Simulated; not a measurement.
Computed results, one entry a study.

```xyz
3
Lattice="3.513 0.000 0.000 -1.756 3.042 0.000 0.000 0.000 3.343" Properties=species:S:1:pos:R:3 pbc="T T T" subject="Tc of TaZnB in the AlB2 type from its phonons" method="DFT PBEsol, scalar-relativistic, plane waves, PAW; PAW set soft_1" program="unnamed code" settings_of_one_run="cutoff 420 eV, 9×9×9 k-mesh, Methfessel-Paxton occupations, smearing width 0.2 eV, 18×18×12 scattering mesh, 3×3×3 q-mesh, PAW set soft 1" cost="9 runs, 6.1 min in all on 4 threads of AMD EPYC 9R45 (Zen 5), shared host (the runs of this entry)" notes="The structure was built from a prototype and need not be the compound’s stable phase. The program’s warnings: phonon interpolation lacks quadrupole term. The resistivity is not converged: the component that moves most changes by 28 % between the two finest meshes at 300 K. No spin–orbit coupling, which matters for Ta. The structure is a hand-built model. By the run’s own test λ is not converged in the fine mesh: it moves by 31 % between the two finest, and by up to 54 % in the other runs. The run’s transport test calls it not converged in the mesh; ρ(300 K) moves by 28 % in the component that moves most. The compound is a prototype filled by a generator; whether it can be made, and whether it orders so, was not tested. μ* is a typed number, phonons are harmonic, and spin fluctuations are left out; with λ this near or under μ*(1 + 0.62 λ), the formulas give Tc only to its order of magnitude, or none." meshes="q 3×3×3, k 9×9×9, scattering 18×18×12" coupling_constant_lambda="0.133" log_mean_phonon_energy_omega_log="16.9 meV"
Ta    0.000    0.000    0.000
B     0.000    2.028    1.671
Zn    1.756    1.014    1.671
```

[Logs are printed without paths, hosts, clocks, repeated set-up lines and the standing remarks that a program may print on its own settings, such as how far it seeks lower states.]

[Hosts, paths, dates, database ids (printed as entryN), source tags and the programs' standing remarks are cut or masked in the printed files.]
